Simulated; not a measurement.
**SnS2 monolayer (1T): modes against biaxial strain in the plane of the sheet**

Wanted: the shifts of the zone-centre modes of SnS2 monolayer (1T) with strain.

Calculated with an electronic-structure code; DFT PBE, scalar-relativistic, plane waves, PAW; PAW set soft_1.

## Step 1: Set-up

The cell holds 3 atoms: 1 Sn and 2 S. Its edges and angles: a = 3.670 Å, b = 3.670 Å, c = 29.504 Å, α = 90.0°, β = 90.0°, γ = 120.0°. Vacuum lies along c. The height across the vacuum is the one that the program set for its solve, not the one typed.

## Step 2: A rough relaxation first

The start is far from rest, so a relaxation with loose tolerances brings it close first. The program lengthens the typed cell of 20.0 Å along the normal to 29.5 Å, as its cut-off of the electrostatics needs, and moves no atom.

Contents of input.yaml:

```yaml
crystal:
  lattice:
    - [3.67, 0.0, 0.0]
    - [-1.835, 3.17831, 0.0]
    - [0.0, 0.0, 20.0]
  atoms:
    - { symbol: Sn, position: [0.0, 0.0, 0.5] }
    - { symbol: S, position: [0.333333, 0.666667, 0.5713] }
    - { symbol: S, position: [0.666667, 0.333333, 0.4287] }
  periodic: [true, true, false]
kpoints:
  mp_grid: { grid: [6, 6, 1] }
hamiltonian:
  xc: pbe
  pseudopotentials: { kind: paw, paw: { folder: soft_1 } }
scf:
  occupations: { method: gaussian, width: 0.1 }
output:
  forces: true
  stress: true
  eigenvalues: true
relax:
  adjacent_minimum: "off"
  f_tol: 0.05
  max_steps: 80
  cell: { stress_2d_tol: 0.02 }
```

Started as:

```sh
> dft run input.yaml --threads 4 --pin off --max-ram 16384MiB --backend cpu --events-out ev --progress --plain --runs-dir out
```

Numbers of over 12 decimals in the logs are rounded to 6 here.

The log of the run:

```text
[...]
F+E_penalty+E_count = -7829.55016271 eV   max|allowed force component| = 7.525e-5 eV/Å   (the final SCF, on the basis selected at the relaxed cell)
  cell:  # Å, volume = 350.3394 Å³
    - [3.702872, 0.0, 0]
    - [-1.851436, 3.206782, 0]
    - [0, 0, 29.504]
  atoms:
    - { symbol: Sn, position: [0, 0, 0.338937] }
    - { symbol: S, position: [0.333333, 0.666667, 0.389013] }
    - { symbol: S, position: [0.666667, 0.333333, 0.288861] }
[key lines of the parts left out:]
SCF converged after 7 iterations
Free energy (F): -7829.550163 eV
Fermi energy:    -6.040690 eV
P = ½ c Tr σ = 0.0072 N/m
```

The job ended after 5.2 s (4 threads of Arm Neoverse V2, shared host; peak memory 0.55 GiB).

Relaxation path:

| step | energy less that of the first step (eV) | largest force component (eV/Å) | volume (Å³) |
| --- | --- | --- | --- |
| 1 | 0.0000 | 0.6907 | 344.15 |
| 2 | 0.0061 | 0.6919 | 343.68 |
| 3 | -0.0475 | 0.0273 | 348.68 |
| 4 | -0.0479 | 0.0041 | 349.83 |
| 5 | -0.0480 | 0.0001 | 350.34 |
| 6* | -0.0481 | 0.0001 | 350.34 |

Relaxation steps marked * repeat the geometry before them on a plane-wave basis chosen anew for their cell, so energy and pressure can jump there. Relaxation step 2 was tried and not accepted.

Forces are held to the 12 operations that the run works with; a distortion that breaks them can't arise in this run.

| cell as run | before | after | change |
| --- | --- | --- | --- |
| a (Å) | 3.670 | 3.703 | +0.9 % |
| b (Å) | 3.670 | 3.703 | +0.9 % |

The atoms that moved most (Å, along periodic axes as changes of fractional coordinates times the final cell, across vacuum about the mean position):

| atom | dx | dy | dz | length |
| --- | --- | --- | --- | --- |
| S3 | 0.000 | 0.000 | -0.051 | 0.051 |
| S2 | 0.000 | 0.000 | 0.051 | 0.051 |

The relaxed structure:

```cif
data_structure
_symmetry_space_group_name_H-M 'P 1'
_symmetry_Int_Tables_number 1
_cell_length_a 3.7029
_cell_length_b 3.7029
_cell_length_c 29.5040
_cell_angle_alpha 90.000
_cell_angle_beta 90.000
_cell_angle_gamma 120.000
_cell_volume 350.34
loop_
_atom_site_label
_atom_site_type_symbol
_atom_site_fract_x
_atom_site_fract_y
_atom_site_fract_z
_atom_site_occupancy
Sn1 Sn 0.00000 0.00000 0.33894 1
S2 S 0.33333 0.66667 0.38901 1
S3 S 0.66667 0.33333 0.28886 1
```

Numbers from this step:

```yaml
gap_on_the_k_mesh: 1.574 eV
area_per_atom: 3.958 Å²
```

The relaxation ends with a largest force component of 7.5e-5 eV/Å.

## Step 3: Relaxation

Harmonic phonons are second derivatives at a point where the forces vanish, and they are wanted at zero stress, so atoms and cell are relaxed first.

Contents of input.yaml:

```yaml
crystal:
  lattice:
    - [3.7028723551, 0.0, 0.0]
    - [-1.8514361776, 3.2067815265, 0.0]
    - [0.0, 0.0, 29.504]
  atoms:
    - { symbol: Sn, position: [0.0, 0.0, 0.3389370933] }
    - { symbol: S, position: [0.3333333333, 0.6666666667, 0.3890131407] }
    - { symbol: S, position: [0.6666666667, 0.3333333333, 0.2888610458] }
  periodic: [true, true, false]
kpoints:
  mp_grid: { grid: [9, 9, 1] }
hamiltonian:
  xc: pbe
  pseudopotentials: { kind: paw, paw: { folder: soft_1 } }
scf:
  occupations: { method: gaussian, width: 0.02 }
output:
  forces: true
  stress: true
  eigenvalues: true
  write_density: true
  write_potential: true
  elf: true
  volumetric_format: npy
relax:
  adjacent_minimum: "off"
  f_tol: 0.005
  max_steps: 80
  cell: { stress_2d_tol: 0.02 }
```

The log of the run:

```text
[...]
Crystal: 3 atoms, lattice volume = 350.339 Å³
Basis set: ecut = 420 eV, 6843 PW (Γ), exchange–correlation on 50×50×400 points (8 copies of the dense FFT grid, shifted against one another)
Bands: 17, of which v1, the nominal top of the filled ones, is band 13 counted from 1 (12 counted from 0)
Symmetry: 12 space group operations
[...]
k-points: 12 of 81
[...]
SCF iter   1: F=—  HF=-7830.083157 eV  |F-HF|=—  |Δ(HF+E_count)|=         —  Δρ=1.81e-2  dr2=1.88e0  ethr=3.10e-3  ⟨swp⟩=16.8  Hψ=2223  notcnv=0
[...]
SCF iter  10: F=-7829.555455 eV  HF=-7829.555455 eV  |F-HF|=3.55e-11  |Δ(HF+E_count)|=  2.36e-11  Δρ=5.10e-8  dr2=8.56e-12  ethr=2.81e-12  ⟨swp⟩=9.2  Hψ=1642  notcnv=0
SCF 1 converged in 10 iterations: F = -7829.555455 eV  dr2 = 8.56e-12
[...]
relax step   1: F+E_penalty+E_count = -7829.55545523 eV  Δ(F+E_penalty+E_count) = +0.000e0 eV  max|allowed force component| = 4.818e-3 eV/Å  Δτ_max = 0.0000 Å  P = -0.025 N/m  Ω = 350.339 Å³  fix = [c, alpha, beta]  reactions: c -0.000 N/m  (10 SCF iters, dr2 threshold 1.00e-7 eV, accepted)
Crystal: 3 atoms, lattice volume = 350.009 Å³
Basis set: ecut = 420 eV, 6831 PW (Γ), exchange–correlation on 50×50×400 points (8 copies of the dense FFT grid, shifted against one another)
[...]
SCF iter   6: F=-7829.555460 eV  HF=-7829.555460 eV  |F-HF|=6.66e-10  |Δ(HF+E_count)|=   1.61e-9  Δρ=3.66e-7  dr2=7.75e-10  ethr=3.66e-12  ⟨swp⟩=13.2  Hψ=2031  notcnv=0
SCF 2 converged in 6 iterations: F = -7829.555460 eV  dr2 = 7.75e-10
relax step   2: F+E_penalty+E_count = -7829.55545957 eV  Δ(F+E_penalty+E_count) = -4.344e-6 eV  max|allowed force component| = 1.121e-2 eV/Å  Δτ_max = 0.0022 Å  P = -0.012 N/m  Ω = 350.009 Å³  energy of the carried Pulay correction = +5.035e-6 eV  fix = [c, alpha, beta]  (6 SCF iters, dr2 threshold 9.51e-10 eV, rejected (line search))
Crystal: 3 atoms, lattice volume = 350.155 Å³
[...]
SCF iter   8: F=-7829.555469 eV  HF=-7829.555469 eV  |F-HF|=1.91e-11  |Δ(HF+E_count)|=  1.64e-11  Δρ=1.33e-8  dr2=7.07e-13  ethr=1.00e-12  ⟨swp⟩=10.3  Hψ=1425  notcnv=0
SCF 3 converged in 8 iterations: F = -7829.555469 eV  dr2 = 7.07e-13
relax step   3: F+E_penalty+E_count = -7829.55546891 eV  Δ(F+E_penalty+E_count) = -1.369e-5 eV  max|allowed force component| = 9.596e-4 eV/Å  Δτ_max = 0.0009 Å  P = -0.013 N/m  Ω = 350.155 Å³  energy of the carried Pulay correction = +2.817e-6 eV  fix = [c, alpha, beta]  reactions: c -0.000 N/m  (8 SCF iters, accepted)
[...]
SCF iter  12: F=-7829.555467 eV  HF=-7829.555467 eV  |F-HF|=2.00e-11  |Δ(HF+E_count)|=  1.36e-11  Δρ=8.44e-9  dr2=3.24e-13  ethr=1.00e-12  ⟨swp⟩=10.1  Hψ=1345  notcnv=0
SCF 4 converged in 12 iterations: F = -7829.555467 eV  dr2 = 3.24e-13
relax step   4: F+E_penalty+E_count = -7829.55546652 eV  Δ(F+E_penalty+E_count) = +2.396e-6 eV  max|allowed force component| = 9.593e-4 eV/Å  Δτ_max = 0.0000 Å  P = -0.013 N/m  Ω = 350.155 Å³  fix = [c, alpha, beta]  reactions: c -0.000 N/m  stress off target by 1.25e-2 N/m on what of the cell is left free  SCF on the basis re-selected at this cell (its energy is not comparable with the rows above)  (12 SCF iters)
basis re-selected at this cell: Δ(F+E_penalty+E_count) = +2.396e-6 eV, ΔP = -0.000 N/m vs the last step (what re-selecting the basis moved, of the pressure what is left beyond the Pulay correction that the steps carried, after the strain that the cell walked since its last selection, with what the two solves' SCF thresholds leave and, on support functions, any second-order correction that the steps lacked; it is no m [...]
SCF converged after 12 iterations
Free energy (F): -7829.555467 eV
[...]
Internal energy: -7829.555467 eV  (E = F + TS)
E sigma→0 (E₀):  -7829.555467 eV
Fermi energy:    -6.018413 eV
[...]
--- Forces (eV/Å), atoms counted from 1 ---
  atom   1  Sn     0.00000000    -0.00000000     0.00000000
  atom   2  S      0.00000000    -0.00000000    -0.00095934
  atom   3  S     -0.00000000     0.00000000     0.00095934
  max |Σ_I F_I| component: 5.55e-17 eV/Å
--- 2D stress c σ (N/m, compression-positive) ---
       -0.012541      -0.000000       0.000000
       -0.000000      -0.012541       0.000000
        0.000000       0.000000      -0.000000
  P = ½ c Tr σ = -0.0125 N/m
--- Band table (eV; the first three rows and the last of 12) ---
  k-point 0: bands = [... 9 lower, -7.2990, -7.2990, -6.9308, -6.9308, -4.5174, -3.0352, -1.4274, -1.4274]
  k-point 1: bands = [... 9 lower, -7.6520, -7.5086, -7.4056, -6.8368, -4.0848, -2.4482, -1.5502, -1.1432]
  k-point 2: bands = [... 9 lower, -8.2687, -8.2180, -7.3809, -6.8616, -4.1434, -2.0168, -0.7632, -0.5833]
  k-point 11: bands = [... 9 lower, -10.2494, -9.8312, -7.3932, -7.3932, -4.1725, -0.6422, -0.6422, 0.6391]
--- Relaxed structure (3 steps of the walk, 2 accepted, 1 SCFs on fresh bases) ---
[...]
cell:  # Å, volume = 350.1545 Å³
    - [3.701895, 2.8859869684007077e-11, 0]
    - [-1.850948, 3.205935, 0]
    - [0, 0, 29.504]
  atoms:
    - { symbol: Sn, position: [0, 0, 0.338937] }
    - { symbol: S, position: [0.333333, 0.666667, 0.389044] }
    - { symbol: S, position: [0.666667, 0.333333, 0.288831] }
```

The job ended after 6.3 s (4 threads; peak memory 0.61 GiB).

Little changed from the start: no atom moved by 0.005 Å and no cell edge by 0.1 %.

Numbers from this step:

- gap on the k-mesh: 1.637 eV
- area per atom: 3.956 Å²

Electrostatic potential energy in the ac plane at fractional y = 0.000, with atoms of Sn within 0.2 Å of it. With pseudopotentials it is smooth inside the atoms' cores, unlike the true potential.

Ten even steps from '_' (-13 eV) to '@' (0 eV), each cell a mean:
```
@@@@@@@@@@@@@@@@@@@@@@@@@@@@
@@@@@@@@@@@@@@@@@@@@@@@@@@@@
@@@@@@@@@@@@@@@@@@@@@@@@@@@@
@@@@@@@@@@@@@@@@@@@@@@@@@@@@
@@@@@@@@@@@@@@@@@@@@@@@@@@@@
@@@@@@@@@@@@@@@@@@@@@@@@@@@@
@@@@@@@@@@@@@@@@@@@@@@@@@@@@
@@@@@@@@@@@@@@@@@@@@@@@@@@@@
@@@@@@@@@@@@@@@@@@@@@@@@@@@@
@@@@@@@@@@@@@@@@@@@@@@@@@@@@
@@@@@@@@@@@@@@@@@@@@@@@@@@@@
@@@@@@@@@@@@@@@@@@@@@@@@@@@@
@@@@@@@@@@@@@@@@@@@@@@@@@@@@
@@@@@@@@@@@@@@@@@@@@@@@@@@@@
++++****##**++++++**##****++
++--____..==******==..____--
......::==++++++++++--::....
%%%%%%%%%%####**####%%%%%%%%
@@@@@@@@@@@@@@@@@@@@@@@@@@@@
@@@@@@@@@@@@@@@@@@@@@@@@@@@@
@@@@@@@@@@@@@@@@@@@@@@@@@@@@
@@@@@@@@@@@@@@@@@@@@@@@@@@@@
@@@@@@@@@@@@@@@@@@@@@@@@@@@@
@@@@@@@@@@@@@@@@@@@@@@@@@@@@
```
Columns run along a (3.7 Å; values clipped at the 3rd and 97th percentile), rows up along c (29.5 Å). Atoms in or near the plane, at fractional coordinates: Sn at (0.00, 0.34).

ELF in the ac plane at fractional y = 0.000, with atoms of Sn within 0.2 Å of it. It is the smooth field of the valence electrons, not physical close to the nuclei.

Values, 24 rows by 14 columns, each cell a mean:
```
0.00 0.00 0.00 0.00 0.00 0.00 0.00 0.00 0.00 0.00 0.00 0.00 0.00 0.00
0.00 0.00 0.00 0.00 0.00 0.00 0.00 0.00 0.00 0.00 0.00 0.00 0.00 0.00
0.00 0.00 0.00 0.00 0.00 0.00 0.00 0.00 0.00 0.00 0.00 0.00 0.00 0.00
0.00 0.00 0.00 0.00 0.00 0.00 0.00 0.00 0.00 0.00 0.00 0.00 0.00 0.00
0.00 0.00 0.00 0.00 0.00 0.00 0.00 0.00 0.00 0.00 0.00 0.00 0.00 0.00
0.00 0.00 0.00 0.00 0.00 0.00 0.00 0.00 0.00 0.00 0.00 0.00 0.00 0.00
0.00 0.00 0.00 0.00 0.00 0.00 0.00 0.00 0.00 0.00 0.00 0.00 0.00 0.00
0.00 0.00 0.00 0.00 0.00 0.00 0.00 0.00 0.00 0.00 0.00 0.00 0.00 0.00
0.00 0.00 0.00 0.00 0.00 0.00 0.00 0.00 0.00 0.00 0.00 0.00 0.00 0.00
0.00 0.00 0.00 0.00 0.00 0.00 0.00 0.00 0.00 0.00 0.00 0.00 0.00 0.00
0.00 0.00 0.00 0.00 0.00 0.00 0.00 0.00 0.00 0.00 0.00 0.00 0.00 0.00
0.00 0.00 0.00 0.00 0.00 0.00 0.00 0.00 0.00 0.00 0.00 0.00 0.00 0.00
0.00 0.00 0.00 0.00 0.01 0.02 0.03 0.03 0.03 0.02 0.01 0.00 0.00 0.00
0.01 0.01 0.03 0.09 0.21 0.35 0.44 0.47 0.42 0.31 0.18 0.06 0.02 0.01
0.12 0.13 0.18 0.33 0.52 0.66 0.72 0.73 0.71 0.63 0.48 0.27 0.16 0.13
0.07 0.09 0.15 0.25 0.29 0.32 0.30 0.29 0.31 0.31 0.28 0.23 0.13 0.08
0.15 0.17 0.22 0.31 0.42 0.51 0.54 0.54 0.53 0.49 0.39 0.28 0.21 0.16
0.04 0.05 0.09 0.24 0.44 0.61 0.69 0.71 0.67 0.57 0.39 0.18 0.08 0.04
0.00 0.00 0.01 0.03 0.07 0.14 0.20 0.21 0.18 0.12 0.06 0.02 0.01 0.00
0.00 0.00 0.00 0.00 0.00 0.00 0.00 0.01 0.00 0.00 0.00 0.00 0.00 0.00
0.00 0.00 0.00 0.00 0.00 0.00 0.00 0.00 0.00 0.00 0.00 0.00 0.00 0.00
0.00 0.00 0.00 0.00 0.00 0.00 0.00 0.00 0.00 0.00 0.00 0.00 0.00 0.00
0.00 0.00 0.00 0.00 0.00 0.00 0.00 0.00 0.00 0.00 0.00 0.00 0.00 0.00
0.00 0.00 0.00 0.00 0.00 0.00 0.00 0.00 0.00 0.00 0.00 0.00 0.00 0.00
```
Columns run along a (3.7 Å), rows up along c (29.5 Å). Atoms in or near the plane, at fractional coordinates: Sn at (0.00, 0.34).

Valence density in the ac plane at fractional y = 0.000, with atoms of Sn within 0.2 Å of it. It is the smooth field of the valence electrons, not physical close to the nuclei.

Ten steps, logarithmic in the rise over the least value, from '0' (0.00 × 1e0 e/Å³) to '9' (7.23 × 1e0 e/Å³), each cell a mean:
```
00000000000000
00000000000000
00000000000000
00000000000000
00000000000000
00000000000000
00000000000000
00000000000000
00000000000000
00000000000000
00000000000000
00000000000000
00000000000000
00000011100000
22222333332222
99753222233689
77533333333467
00111222221110
00000000000000
00000000000000
00000000000000
00000000000000
00000000000000
00000000000000
```
Columns run along a (3.7 Å), rows up along c (29.5 Å). Atoms in or near the plane, at fractional coordinates: Sn at (0.00, 0.34).

## Step 4: Tight relaxation

Phonons need small forces and stress, so the relaxation is finished with tight tolerances on 9×9×1 k points.

input.yaml, the sections that differ from step 3:

```yaml
crystal:
  lattice:
    - [3.7018951047, 0.0, 0.0]
    - [-1.8509475524, 3.2059352028, 0.0]
    - [0.0, 0.0, 29.504]
  atoms:
    - { symbol: Sn, position: [0.0, 0.0, 0.3389370933] }
    - { symbol: S, position: [0.3333333333, 0.6666666667, 0.3890436592] }
    - { symbol: S, position: [0.6666666667, 0.3333333333, 0.2888305273] }
  periodic: [true, true, false]
scf:
  occupations: { method: fixed }
relax:
  adjacent_minimum: "off"
  f_tol: 0.001
  max_steps: 60
  cell: { stress_2d_tol: 0.002 }
# kpoints, hamiltonian, output: as in step 3
```

The log of the run:

```text
[...]
Crystal: 3 atoms, lattice volume = 350.155 Å³
Basis set: ecut = 420 eV, 6831 PW (Γ), exchange–correlation on 50×50×400 points (8 copies of the dense FFT grid, shifted against one another)
Bands: 17, of which v1, the nominal top of the filled ones, is band 13 counted from 1 (12 counted from 0)
Symmetry: 12 space group operations
[...]
k-points: 12 of 81
[...]
--- Relaxed structure (2 steps of the walk, 2 accepted, 1 SCFs on fresh bases) ---
[...]
cell:  # Å, volume = 350.0752 Å³
    - [3.701476, 2.886435837647989e-11, 0]
    - [-1.850738, 3.205572, 0]
    - [0, 0, 29.504]
  atoms:
    - { symbol: Sn, position: [0, 0, 0.338937] }
    - { symbol: S, position: [0.333333, 0.666667, 0.389045] }
    - { symbol: S, position: [0.666667, 0.333333, 0.288829] }
[key lines of the parts left out:]
SCF converged after 8 iterations
Free energy (F): -7829.555467 eV
Fermi energy:    -6.836090 eV
P = ½ c Tr σ = -0.0009 N/m
```

It took 4.7 s on 4 threads; peak memory 0.6 GiB.

Little changed from the start: no atom moved by 0.005 Å and no cell edge by 0.1 %.

Numbers from this step:

| Quantity | Value |
| --- | --- |
| area per atom | 3.955 Å² |

ELF in the ac plane at fractional y = 0.000, with atoms of Sn within 0.2 Å of it. It is the smooth field of the valence electrons, not physical close to the nuclei.

Values, 24 rows by 14 columns, each cell a mean:
```
0.00 0.00 0.00 0.00 0.00 0.00 0.00 0.00 0.00 0.00 0.00 0.00 0.00 0.00
0.00 0.00 0.00 0.00 0.00 0.00 0.00 0.00 0.00 0.00 0.00 0.00 0.00 0.00
0.00 0.00 0.00 0.00 0.00 0.00 0.00 0.00 0.00 0.00 0.00 0.00 0.00 0.00
0.00 0.00 0.00 0.00 0.00 0.00 0.00 0.00 0.00 0.00 0.00 0.00 0.00 0.00
0.00 0.00 0.00 0.00 0.00 0.00 0.00 0.00 0.00 0.00 0.00 0.00 0.00 0.00
0.00 0.00 0.00 0.00 0.00 0.00 0.00 0.00 0.00 0.00 0.00 0.00 0.00 0.00
0.00 0.00 0.00 0.00 0.00 0.00 0.00 0.00 0.00 0.00 0.00 0.00 0.00 0.00
0.00 0.00 0.00 0.00 0.00 0.00 0.00 0.00 0.00 0.00 0.00 0.00 0.00 0.00
0.00 0.00 0.00 0.00 0.00 0.00 0.00 0.00 0.00 0.00 0.00 0.00 0.00 0.00
0.00 0.00 0.00 0.00 0.00 0.00 0.00 0.00 0.00 0.00 0.00 0.00 0.00 0.00
0.00 0.00 0.00 0.00 0.00 0.00 0.00 0.00 0.00 0.00 0.00 0.00 0.00 0.00
0.00 0.00 0.00 0.00 0.00 0.00 0.00 0.00 0.00 0.00 0.00 0.00 0.00 0.00
0.00 0.00 0.00 0.00 0.01 0.02 0.03 0.03 0.03 0.02 0.01 0.00 0.00 0.00
0.01 0.01 0.03 0.09 0.21 0.35 0.44 0.47 0.42 0.31 0.18 0.06 0.02 0.01
0.12 0.13 0.18 0.33 0.52 0.66 0.72 0.73 0.71 0.63 0.48 0.27 0.16 0.13
0.07 0.09 0.15 0.25 0.29 0.32 0.30 0.29 0.31 0.31 0.28 0.23 0.13 0.08
0.15 0.17 0.22 0.31 0.42 0.51 0.54 0.54 0.53 0.49 0.39 0.28 0.21 0.16
0.04 0.05 0.09 0.24 0.44 0.61 0.69 0.71 0.67 0.57 0.39 0.18 0.08 0.04
0.00 0.00 0.01 0.03 0.07 0.14 0.20 0.21 0.18 0.12 0.06 0.02 0.01 0.00
0.00 0.00 0.00 0.00 0.00 0.00 0.00 0.01 0.00 0.00 0.00 0.00 0.00 0.00
0.00 0.00 0.00 0.00 0.00 0.00 0.00 0.00 0.00 0.00 0.00 0.00 0.00 0.00
0.00 0.00 0.00 0.00 0.00 0.00 0.00 0.00 0.00 0.00 0.00 0.00 0.00 0.00
0.00 0.00 0.00 0.00 0.00 0.00 0.00 0.00 0.00 0.00 0.00 0.00 0.00 0.00
0.00 0.00 0.00 0.00 0.00 0.00 0.00 0.00 0.00 0.00 0.00 0.00 0.00 0.00
```
Columns run along a (3.7 Å), rows up along c (29.5 Å). Atoms in or near the plane, at fractional coordinates: Sn at (0.00, 0.34).

Valence density in the ac plane at fractional y = 0.000, with atoms of Sn within 0.2 Å of it. It is the smooth field of the valence electrons, not physical close to the nuclei.

Ten steps, logarithmic in the rise over the least value, from '_' (0.00 × 1e0 e/Å³) to '@' (7.23 × 1e0 e/Å³), each cell a mean:
```
____________________________
____________________________
____________________________
____________________________
____________________________
____________________________
____________________________
____________________________
____________________________
____________________________
____________________________
____________________________
____________________________
____________......__________
::::::::::----------::::::::
@@@@##++--::::::::----**%%@@
####++----------------==**##
____......::::::::::......__
____________________________
____________________________
____________________________
____________________________
____________________________
____________________________
```
Columns run along a (3.7 Å), rows up along c (29.5 Å). Atoms in or near the plane, at fractional coordinates: Sn at (0.00, 0.34).

Electrostatic potential energy in the ac plane at fractional y = 0.000, with atoms of Sn within 0.2 Å of it. With pseudopotentials it is smooth inside the atoms' cores, unlike the true potential.

Ten even steps from '0' (-13 eV) to '9' (0 eV), each cell a mean:
```
99999999999999
99999999999999
99999999999999
99999999999999
99999999999999
99999999999999
99999999999999
99999999999999
99999999999999
99999999999999
99999999999999
99999999999999
99999999999999
99999999999999
55666655567665
53001466641003
11124555553211
88888776778888
99999999999999
99999999999999
99999999999999
99999999999999
99999999999999
99999999999999
```
Columns run along a (3.7 Å; values clipped at the 3rd and 97th percentile), rows up along c (29.5 Å). Atoms in or near the plane, at fractional coordinates: Sn at (0.00, 0.34).

The largest force component left is 0.13 meV/Å, within the tolerances set.

(Continued in part 2 of 2.)

[Logs are printed without paths, hosts, clocks, repeated set-up lines and the standing remarks that a program may print on its own settings, such as how far it seeks lower states.]

[Hosts, paths, dates, database ids (printed as entryN), source tags and the programs' standing remarks are cut or masked in the printed files.]
